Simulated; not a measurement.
# The 1T-NiS2 bilayer (AA) between two gates, part 2 of 3

How do the bands of the 1T-NiS2 bilayer (AA) follow a displacement field between two gates?

Plane-wave DFT, PBE-D3(BJ), built-in PAW.

So far. Step 2 (Relaxing the slab): The lattice constant a goes from 3.350 to 3.341 Å.

## (3) Gated layer, displacement field 0, start network

The slab is cut off from its images along the normal. Two sheets of opposite charge stand for the gates, so the stack stays neutral in a displacement field; barriers ahead of the sheets keep electrons from leaking to them. The uncharged case sets the zero.

The cell differs from the one that the last finished run ended in (c 45.175 → 43.937 Å).

input.yaml reads:

```yaml
crystal:
  lattice:
    - [3.3407205607, 0.0, 0.0]
    - [-1.6703602803, 2.8931488725, 0.0]
    - [0.0, 0.0, 43.9372632947]
  atoms:
    - { symbol: S, position: [0.6666666667, 0.3333333333, 0.4221928862] }
    - { symbol: Ni, position: [0.0, 0.0, 0.449160948] }
    - { symbol: S, position: [0.3333333333, 0.6666666667, 0.4752201396] }
    - { symbol: S, position: [0.6666666667, 0.3333333333, 0.5247798604] }
    - { symbol: Ni, position: [0.0, 0.0, 0.550839052] }
    - { symbol: S, position: [0.3333333333, 0.6666666667, 0.5778071138] }
  periodic: [true, true, false]
  symmetry: { detect: true }
kpoints:
  mp_grid: { grid: [24, 24, 1] }
  band_path:
    path: [[0, 0, 0], [0.5, 0, 0], [0.33333333, 0.33333333, 0], [0, 0, 0]]
    npoints: 16
hamiltonian:
  xc: pbe
  dispersion: d3bj
scf:
  occupations: { method: fermi_dirac, width: 0.02585 }
  convergence: { dr2_threshold: 1.0e-10 }
output:
  forces: true
  eigenvalues: true
  dos: { projected: true, e_range: [-3, 3], de: 0.01 }
  write_potential: true
  write_density: true
  volumetric_format: npy
  elf: true
external_charges:
  - { charge: 0, barrier: 10, axis: 3, height: 27.887, sigma: 0.25 }
  - { charge: 0, barrier: 10, axis: 3, height: 16.05, sigma: 0.25 }
```

Command:

```bash
> dft run input.yaml --threads 4 --pin off --max-ram 6144MiB --backend cpu --events-out ev --progress --plain --runs-dir out
```

Numbers of over 12 decimals in the logs are rounded to 6 here.

The program printed:

```text
[...]
Crystal: 6 atoms, lattice volume = 424.663 Å³
Basis set: ecut = 420 eV, 8391 PW (Γ), exchange–correlation on 48×48×600 points (8 copies of the dense FFT grid, shifted against one another)
Bands: 36, of which v1, the nominal top of the filled ones, is band 30 counted from 1 (29 counted from 0)
Symmetry: 6 space group operations
k-points: 61 of 576 (time reversal used)
[...]
SCF iter   1: F=—  HF=-15290.848562 eV  |F-HF|=—  |Δ(HF+E_count)|=         —  Δρ=4.89e-3  dr2=1.88e-1  ethr=1.77e-3  ⟨swp⟩=19.2  Hψ=19118  notcnv=0
[...]
SCF iter  11: F=-15290.837495 eV  HF=-15290.837495 eV  |F-HF|=1.95e-9  |Δ(HF+E_count)|=   1.80e-8  Δρ=1.50e-7  dr2=8.62e-11  ethr=1.00e-12  ⟨swp⟩=19.1  Hψ=20925  notcnv=0
SCF 1 converged in 11 iterations: F = -15290.837495 eV  dr2 = 8.62e-11
[...]
NSCF: frozen V_eff on 49 k-points
SCF converged after 11 iterations
Free energy (F): -15290.837495 eV
[...]
Internal energy: -15290.831612 eV  (E = F + TS)
E sigma→0 (E₀):  -15290.834553 eV
Entropy (-TS):   -0.005883 eV (-0.981 meV/atom)
Fermi energy:    -5.223569 eV
[...]
--- Forces (eV/Å), atoms and charges each counted from 1 ---
  atom   1  S      0.00000000     0.00000000     0.08904460
  atom   2  Ni     0.00000000    -0.00000000     0.01155077
  atom   3  S      0.00000000     0.00000000     0.00320120
  atom   4  S      0.00000000     0.00000000    -0.00320169
  atom   5  Ni     0.00000000     0.00000000    -0.01155588
  atom   6  S      0.00000000    -0.00000000    -0.08912110
  external charge   1     0.00000000     0.00000000     0.10046679
  external charge   2     0.00000000     0.00000000    -0.10038466
  max |Σ_I F_I| component, the external charges' with the atoms': 4.11e-8 eV/Å
--- Band table (eV; the first three rows and the last of 61) ---
  k-point 0: bands = [... 26 lower, -5.9966, -5.6535, -5.6535, -4.6881, -4.0313, -4.0313, -3.6420, -3.6420, ... 2 higher]
  k-point 1: bands = [... 26 lower, -6.0173, -5.7341, -5.6671, -4.6494, -4.1213, -4.0527, -3.7308, -3.6502, ... 2 higher]
  k-point 2: bands = [... 26 lower, -6.0796, -5.9385, -5.7123, -4.7123, -4.2324, -4.1085, -3.9703, -3.6712, ... 2 higher]
  k-point 60: bands = [... 26 lower, -7.2052, -7.2052, -6.9374, -6.9374, -5.2006, -5.2006, -4.0010, -4.0009, ... 2 higher]
```

It took 50 s on 4 threads of Arm Neoverse V2, shared host; peak memory 1.2 GiB.

Numbers from this step:

```yaml
energy_at_zero_smearing: -15290.8346 eV
potential_beyond_the_upper_barrier_and_gate_less_the_barrier_from_the_fermi_level: 5.224 eV
```

Running mean over a fixed 2.8 Å (it still follows the layers) of the planar mean; beyond a gate it holds the 10 eV model barrier. Electron's electrostatic potential energy less the Fermi level against z:

```tsv
z (Å)	electron's electrostatic potential energy less the Fermi level (eV)
4	15.2
5	15.2
6	15.2
7	15.2
8	15.2
9	15.2
10	15.2
11	15.2
12	15.2
13	15.2
14	15.2
15	14.0
16	10.3
17	4.48
18	-1.92
19	-7.44
20	-8.86
21	-5.49
22	-4.02
23	-5.72
24	-8.94
25	-7.16
26	-1.58
27	4.96
28	10.5
29	14.2
30	15.2
31	15.2
32	15.2
33	15.2
34	15.2
35	15.2
36	15.2
37	15.2
38	15.2
39	15.2
40	15.2
```

The density of states has structure finer than the step of the table below, so its rows give means over 0.1 eV, whole bins alone (the curve runs from -3 to 1.99 eV). Peaks (eV: height): -2.38: 25.6, -2.05: 14.3, -2.01: 22.1, -1.78: 17.5, -1.44: 11.0, 0.83: 13.3, 1.42: 14.5.

Density of states against energy, zero at the Fermi level; means over each step:

```tsv
energy (eV)	density of states (states/eV a cell)
-2.9	8.41
-2.8	3.89
-2.7	2.98
-2.6	4.64
-2.5	13.0
-2.4	19.3
-2.3	8.53
-2.2	7.38
-2.1	8.90
-2.0	11.7
-1.9	5.65
-1.8	8.32
-1.7	5.95
-1.6	5.35
-1.5	6.46
-1.4	6.76
-1.3	5.43
-1.2	5.45
-1.1	3.98
-1.0	3.35
-0.9	3.07
-0.8	2.67
-0.7	2.22
-0.6	1.94
-0.5	2.39
-0.4	1.36
-0.3	0.510
-0.2	0.407
-0.1	0.490
0.0	2.66
0.1	4.34
0.2	4.87
0.3	4.66
0.4	3.14
0.5	3.20
0.6	4.26
0.7	3.09
0.8	6.59
0.9	4.82
1.0	5.36
1.1	6.52
1.2	6.78
1.3	5.50
1.4	8.28
1.5	5.55
1.6	0.924
1.7	0
```

Projected DOS per atom over height of the atomic layer and energy from the Fermi level. Layers: S Ni S S Ni S from below.

Ten even steps from '0' (0.00 states/eV) to '9' (6.79 states/eV), each cell a mean:
```
000000
000000
112211
111111
111111
111111
000000
110011
110011
000000
000000
000000
000000
100001
111111
111111
120021
140041
040040
090090
010010
120021
```
Columns: height of the atomic layer (Å) from 18.6 to 25.4 (not evenly spaced); rows upwards: energy from the Fermi level (eV) from -2.98 to 1.97.

The electronic bands at the labelled points (eV, zero at the Fermi level):

```tsv
point	band 27	band 28	band 29	band 30	band 31	band 32	band 33	band 34
Γ	-0.77	-0.43	-0.43	0.54	1.19	1.19	1.58	1.58
halfway	-1.46	-1.37	-1.11	-0.47	-0.02	0.88	1.18	1.51
M	-2.46	-2.21	-2.19	-1.41	0.59	0.83	1.18	1.59
halfway	-2.24	-2.01	-1.81	-1.46	0.33	0.52	0.89	1.43
K	-1.98	-1.98	-1.71	-1.71	0.02	0.02	1.22	1.22
halfway	-1.54	-1.45	-1.23	-0.63	0.40	0.62	0.67	1.48
Γ	-0.77	-0.43	-0.43	0.54	1.19	1.19	1.58	1.58
```

Force by atom:

```tsv
atom	x (eV/Å)	y (eV/Å)	z (eV/Å)	size
S1	0.0000	0.0000	0.0890	0.0890
Ni2	0.0000	0.0000	0.0116	0.0116
S3	0.0000	0.0000	0.0032	0.0032
S4	0.0000	0.0000	-0.0032	0.0032
Ni5	0.0000	0.0000	-0.0116	0.0116
S6	0.0000	0.0000	-0.0891	0.0891
```

Electrostatic potential energy in the ca plane at fractional y = 0.000, with atoms of Ni within 0.2 Å of it. With pseudopotentials it is smooth inside the atoms' cores, unlike the true potential.

Values in eV, 5 rows by 16 columns, each cell a mean:
```
 10  10  10  10  10   2   0  -4 -42 -29  -2  -2 -20 -49  -7  -1
 10  10  10  10  10   2  -1  -6  -9  -8  -5  -4  -8  -9  -6  -2
 10  10  10  10  10   2  -2  -9  -5  -8  -7  -6  -9  -5  -9  -3
 10  10  10  10  10   2  -1  -5 -16 -12  -4  -3  -9 -18  -6  -1
 10  10  10  10  10   2   0  -4 -50 -36  -2  -2 -24 -57  -9  -1
```
Columns run along c (16.0 Å, from fractional 0.25 to 0.62 of the cell; values clipped at the 3rd and 97th percentile), rows up along a (3.3 Å). Atoms in or near the plane, at fractional coordinates: Ni at (0.45, 0.00), Ni at (0.55, 0.00).

Valence density in the ca plane at fractional y = 0.000, with atoms of Ni within 0.2 Å of it. It is the smooth field of the valence electrons, not physical close to the nuclei.

Ten steps, logarithmic in the rise over the least value, from '0' (0 e/Å³) to '9' (44 e/Å³), each cell a mean:
```
00000000000000000000013786200000002687310000
00000000000000000000011343100000001343110000
00000000000000000000111111110000011111111000
00000000000000000000111101111000111101111100
00000000000000000001111101111000111101111100
00000000000000000000111111111000111111111000
00000000000000000000011222110000011222110000
00000000000000000000012575200000002576210000
00000000000000000000014897300000003798410000
```
Columns run along c (16.0 Å, from fractional 0.25 to 0.62 of the cell), rows up along a (3.3 Å). Atoms in or near the plane, at fractional coordinates: Ni at (0.45, 0.00), Ni at (0.55, 0.00).

ELF in the ca plane at fractional y = 0.000, with atoms of Ni within 0.2 Å of it. It is the smooth field of the valence electrons, not physical close to the nuclei.

Ten even steps from '0' (0.00) to '9' (0.75), each cell a mean:
```
00000000000000000001123564221000122465321100
00000000000000000013442332243101342233234310
00000000000000001357875223686313686322578753
00000000000000002589997425898525898524799985
00000000000000013689997425899535998524799986
00000000000000002478996324798424797423689874
00000000000000000134653222465212464222356531
00000000000000000001222453222000222354222100
00000000000000000000123685321000123587421000
```
Columns run along c (16.0 Å, from fractional 0.25 to 0.62 of the cell), rows up along a (3.3 Å). Atoms in or near the plane, at fractional coordinates: Ni at (0.45, 0.00), Ni at (0.55, 0.00).

There is no gap.

## (4) Gated layer, displacement field 1.81 V/nm

Edit input.yaml of step 3 so:

```diff
@@ -28,3 +28,2 @@
   eigenvalues: true
-  dos: { projected: true, e_range: [-3, 3], de: 0.01 }
   write_potential: true
@@ -32,5 +31,6 @@
   volumetric_format: npy
-  elf: true
 external_charges:
   - { charge: 0, barrier: 10, axis: 3, height: 27.887, sigma: 0.25 }
+  - { charge: -0.009665, axis: 3, height: 29.387, sigma: 0.33 }
   - { charge: 0, barrier: 10, axis: 3, height: 16.05, sigma: 0.25 }
+  - { charge: 0.009665, axis: 3, height: 14.55, sigma: 0.33 }
```

The program printed:

```text
[...]
Crystal: 6 atoms, lattice volume = 424.663 Å³
Basis set: ecut = 420 eV, 8391 PW (Γ), exchange–correlation on 48×48×600 points (8 copies of the dense FFT grid, shifted against one another)
Bands: 36, of which v1, the nominal top of the filled ones, is band 30 counted from 1 (29 counted from 0)
Symmetry: 6 space group operations
k-points: 61 of 576 (time reversal used)
[...]
SCF iter   1: F=—  HF=-15291.816753 eV  |F-HF|=—  |Δ(HF+E_count)|=         —  Δρ=4.11e-2  dr2=7.70e0  ethr=3.10e-3  ⟨swp⟩=19.8  Hψ=19353  notcnv=0
[...]
SCF iter  14: F=-15290.832457 eV  HF=-15290.832457 eV  |F-HF|=1.25e-9  |Δ(HF+E_count)|=   1.91e-9  Δρ=1.42e-7  dr2=9.80e-11  ethr=1.00e-12  ⟨swp⟩=19.5  Hψ=20354  notcnv=0
SCF 1 converged in 14 iterations: F = -15290.832457 eV  dr2 = 9.80e-11
[...]
SCF converged after 14 iterations
Free energy (F): -15290.832457 eV
[...]
Internal energy: -15290.826576 eV  (E = F + TS)
E sigma→0 (E₀):  -15290.829517 eV
Entropy (-TS):   -0.005881 eV (-0.980 meV/atom)
Fermi energy:    -5.224579 eV
[...]
--- Forces (eV/Å), atoms and charges each counted from 1 ---
  atom   1  S     -0.00000000     0.00000000     0.08628722
  atom   2  Ni     0.00000000    -0.00000000     0.01136461
  atom   3  S      0.00000000    -0.00000000     0.00987908
  atom   4  S      0.00000000    -0.00000000     0.00337448
  atom   5  Ni     0.00000000     0.00000000    -0.01173653
  atom   6  S      0.00000000     0.00000000    -0.09033816
  external charge   1     0.00000000     0.00000000     0.09612145
  external charge   2     0.00000000     0.00000000    -0.00087534
  external charge   3     0.00000000     0.00000000    -0.10494879
  external charge   4     0.00000000     0.00000000     0.00087327
  max |Σ_I F_I| component, the external charges' with the atoms': 1.29e-6 eV/Å
--- Band table (eV; the first three rows and the last of 61) ---
  k-point 0: bands = [... 26 lower, -5.9977, -5.6543, -5.6543, -4.6890, -4.0324, -4.0324, -3.6428, -3.6428, ... 2 higher]
  k-point 1: bands = [... 26 lower, -6.0184, -5.7349, -5.6679, -4.6503, -4.1224, -4.0538, -3.7315, -3.6510, ... 2 higher]
  k-point 2: bands = [... 26 lower, -6.0806, -5.9391, -5.7131, -4.7133, -4.2334, -4.1095, -3.9711, -3.6720, ... 2 higher]
  k-point 60: bands = [... 26 lower, -7.2070, -7.2055, -6.9442, -6.9321, -5.2066, -5.1966, -4.0045, -3.9991, ... 2 higher]
```

Run time: 53 s. Hardware: 4 threads; peak memory 1.1 GiB.

Numbers from this step:

- energy at zero smearing: -15290.8295 eV
- potential beyond the upper barrier and gate, less the barrier, from the Fermi level: 5.780 eV

Electronic bands along the path, in eV, zero at the Fermi level:

```tsv
point	band 27	band 28	band 29	band 30	band 31	band 32	band 33	band 34
Γ	-0.77	-0.43	-0.43	0.54	1.19	1.19	1.58	1.58
halfway	-1.46	-1.37	-1.11	-0.47	-0.02	0.88	1.18	1.51
M	-2.46	-2.22	-2.19	-1.41	0.59	0.83	1.18	1.59
halfway	-2.24	-2.01	-1.81	-1.46	0.33	0.52	0.89	1.43
K	-1.98	-1.98	-1.72	-1.71	0.02	0.03	1.22	1.23
halfway	-1.54	-1.45	-1.23	-0.63	0.40	0.62	0.67	1.48
Γ	-0.77	-0.43	-0.43	0.54	1.19	1.19	1.58	1.58
```

Force by atom:

```tsv
atom	x (eV/Å)	y (eV/Å)	z (eV/Å)	size
S1	0.0000	0.0000	0.0863	0.0863
Ni2	0.0000	0.0000	0.0114	0.0114
S3	0.0000	0.0000	0.0099	0.0099
S4	0.0000	0.0000	0.0034	0.0034
Ni5	0.0000	0.0000	-0.0117	0.0117
S6	0.0000	0.0000	-0.0903	0.0903
```

There is no gap.

Of the bands kept, 2 cross the Fermi level on this path.

## (5) Gated layer, displacement field -1.81 V/nm

Edit input.yaml of step 4 so:

```diff
@@ -33,4 +33,4 @@
   - { charge: 0, barrier: 10, axis: 3, height: 27.887, sigma: 0.25 }
-  - { charge: -0.009665, axis: 3, height: 29.387, sigma: 0.33 }
+  - { charge: 0.009665, axis: 3, height: 29.387, sigma: 0.33 }
   - { charge: 0, barrier: 10, axis: 3, height: 16.05, sigma: 0.25 }
-  - { charge: 0.009665, axis: 3, height: 14.55, sigma: 0.33 }
+  - { charge: -0.009665, axis: 3, height: 14.55, sigma: 0.33 }
```

The program printed:

```text
[...]
Crystal: 6 atoms, lattice volume = 424.663 Å³
Basis set: ecut = 420 eV, 8391 PW (Γ), exchange–correlation on 48×48×600 points (8 copies of the dense FFT grid, shifted against one another)
Bands: 36, of which v1, the nominal top of the filled ones, is band 30 counted from 1 (29 counted from 0)
Symmetry: 6 space group operations
k-points: 61 of 576 (time reversal used)
[...]
--- Band table (eV; the first three rows and the last of 61) ---
  k-point 0: bands = [... 26 lower, -5.9977, -5.6543, -5.6543, -4.6890, -4.0324, -4.0324, -3.6428, -3.6428, ... 2 higher]
  k-point 1: bands = [... 26 lower, -6.0184, -5.7349, -5.6680, -4.6504, -4.1224, -4.0538, -3.7316, -3.6510, ... 2 higher]
  k-point 2: bands = [... 26 lower, -6.0807, -5.9392, -5.7132, -4.7133, -4.2335, -4.1095, -3.9711, -3.6721, ... 2 higher]
  k-point 60: bands = [... 26 lower, -7.2071, -7.2055, -6.9442, -6.9321, -5.2067, -5.1966, -4.0046, -3.9991, ... 2 higher]
[key lines of the parts left out:]
SCF converged after 14 iterations
Free energy (F): -15290.832455 eV
Fermi energy:    -5.224619 eV
```

Elapsed: 54 s, on 4 threads; peak memory 1.1 GiB.

The electronic bands at the labelled points (eV, zero at the Fermi level):

(Unchanged from step 4.)

There is no gap.

Of the bands kept, 2 cross the Fermi level on this path.

## (6) Gated layer, displacement field 3.62 V/nm

Edit input.yaml of step 5 so:

```diff
@@ -33,4 +33,4 @@
   - { charge: 0, barrier: 10, axis: 3, height: 27.887, sigma: 0.25 }
-  - { charge: 0.009665, axis: 3, height: 29.387, sigma: 0.33 }
+  - { charge: -0.01933, axis: 3, height: 29.387, sigma: 0.33 }
   - { charge: 0, barrier: 10, axis: 3, height: 16.05, sigma: 0.25 }
-  - { charge: -0.009665, axis: 3, height: 14.55, sigma: 0.33 }
+  - { charge: 0.01933, axis: 3, height: 14.55, sigma: 0.33 }
```

The program printed:

```text
[...]
Crystal: 6 atoms, lattice volume = 424.663 Å³
Basis set: ecut = 420 eV, 8391 PW (Γ), exchange–correlation on 48×48×600 points (8 copies of the dense FFT grid, shifted against one another)
Bands: 36, of which v1, the nominal top of the filled ones, is band 30 counted from 1 (29 counted from 0)
Symmetry: 6 space group operations
k-points: 61 of 576 (time reversal used)
[...]
--- Band table (eV; the first three rows and the last of 61) ---
  k-point 0: bands = [... 26 lower, -6.0011, -5.6568, -5.6568, -4.6918, -4.0356, -4.0356, -3.6452, -3.6452, ... 2 higher]
  k-point 1: bands = [... 26 lower, -6.0217, -5.7373, -5.6704, -4.6532, -4.1256, -4.0570, -3.7339, -3.6534, ... 2 higher]
  k-point 2: bands = [... 26 lower, -6.0839, -5.9410, -5.7156, -4.7162, -4.2367, -4.1127, -3.9734, -3.6744, ... 2 higher]
  k-point 60: bands = [... 26 lower, -7.2110, -7.2080, -6.9526, -6.9284, -5.2147, -5.1946, -4.0099, -3.9990, ... 2 higher]
[key lines of the parts left out:]
SCF converged after 15 iterations
Free energy (F): -15290.817343 eV
Fermi energy:    -5.227655 eV
```

Run time: 56 s. Hardware: 4 threads; peak memory 1.1 GiB; 3.6 min of CPU time.

There is no gap.

## (7) Gated layer, displacement field -3.62 V/nm

Edit input.yaml of step 6 so:

```diff
@@ -28,2 +28,3 @@
   eigenvalues: true
+  dos: { projected: true, e_range: [-3, 3], de: 0.01 }
   write_potential: true
@@ -31,6 +32,7 @@
   volumetric_format: npy
+  elf: true
 external_charges:
   - { charge: 0, barrier: 10, axis: 3, height: 27.887, sigma: 0.25 }
-  - { charge: -0.01933, axis: 3, height: 29.387, sigma: 0.33 }
+  - { charge: 0.01933, axis: 3, height: 29.387, sigma: 0.33 }
   - { charge: 0, barrier: 10, axis: 3, height: 16.05, sigma: 0.25 }
-  - { charge: 0.01933, axis: 3, height: 14.55, sigma: 0.33 }
+  - { charge: -0.01933, axis: 3, height: 14.55, sigma: 0.33 }
```

The program printed:

```text
[...]
Crystal: 6 atoms, lattice volume = 424.663 Å³
Basis set: ecut = 420 eV, 8391 PW (Γ), exchange–correlation on 48×48×600 points (8 copies of the dense FFT grid, shifted against one another)
Bands: 36, of which v1, the nominal top of the filled ones, is band 30 counted from 1 (29 counted from 0)
Symmetry: 6 space group operations
k-points: 61 of 576 (time reversal used)
[...]
--- Band table (eV; the first three rows and the last of 61) ---
  k-point 0: bands = [... 26 lower, -6.0011, -5.6568, -5.6568, -4.6919, -4.0357, -4.0357, -3.6453, -3.6453, ... 2 higher]
  k-point 1: bands = [... 26 lower, -6.0218, -5.7373, -5.6705, -4.6533, -4.1257, -4.0571, -3.7340, -3.6535, ... 2 higher]
  k-point 2: bands = [... 26 lower, -6.0840, -5.9411, -5.7157, -4.7162, -4.2368, -4.1128, -3.9735, -3.6745, ... 2 higher]
  k-point 60: bands = [... 26 lower, -7.2111, -7.2081, -6.9527, -6.9285, -5.2148, -5.1946, -4.0100, -3.9991, ... 2 higher]
[key lines of the parts left out:]
SCF converged after 15 iterations
Free energy (F): -15290.817338 eV
Fermi energy:    -5.227738 eV
```

Wall time 54 s (4 threads); peak memory 1.1 GiB.

The density of states has structure finer than the step of the table below, so its rows give means over 0.1 eV, whole bins alone (the curve runs from -3 to 1.99 eV). Peaks (eV: height): -2.38: 25.4, -2.05: 14.4, -2.01: 21.7, -1.78: 18.0, -1.44: 11.4, 0.83: 13.4, 1.42: 13.9.

Density of states against energy, zero at the Fermi level; means over each step:

```tsv
energy (eV)	density of states (states/eV a cell)
-2.9	8.26
-2.8	3.99
-2.7	2.98
-2.6	4.71
-2.5	12.9
-2.4	19.2
-2.3	8.67
-2.2	7.45
-2.1	8.88
-2.0	11.7
-1.9	5.65
-1.8	8.42
-1.7	5.95
-1.6	5.34
-1.5	6.41
-1.4	6.83
-1.3	5.49
-1.2	5.32
-1.1	3.98
-1.0	3.36
-0.9	3.06
-0.8	2.68
-0.7	2.23
-0.6	1.94
-0.5	2.38
-0.4	1.37
-0.3	0.512
-0.2	0.408
-0.1	0.492
0.0	2.65
0.1	4.35
0.2	4.87
0.3	4.66
0.4	3.15
0.5	3.21
0.6	4.21
0.7	3.08
0.8	6.61
0.9	4.76
1.0	5.37
1.1	6.49
1.2	6.87
1.3	5.49
1.4	8.18
1.5	5.56
1.6	0.925
1.7	0
```

There is no gap.

[end of part 2 of 3]

[Logs are printed without paths, hosts, clocks, repeated set-up lines and the standing remarks that a program may print on its own settings, such as how far it seeks lower states.]

[Hosts, paths, dates, database ids (printed as entryN), source tags and the programs' standing remarks are cut or masked in the printed files.]

[Maps of the electrostatic potential energy from the program leave out the sawtooth potential of an applied field or a dipole correction, so their vacuum need not be flat; planar profiles and work functions include it.]
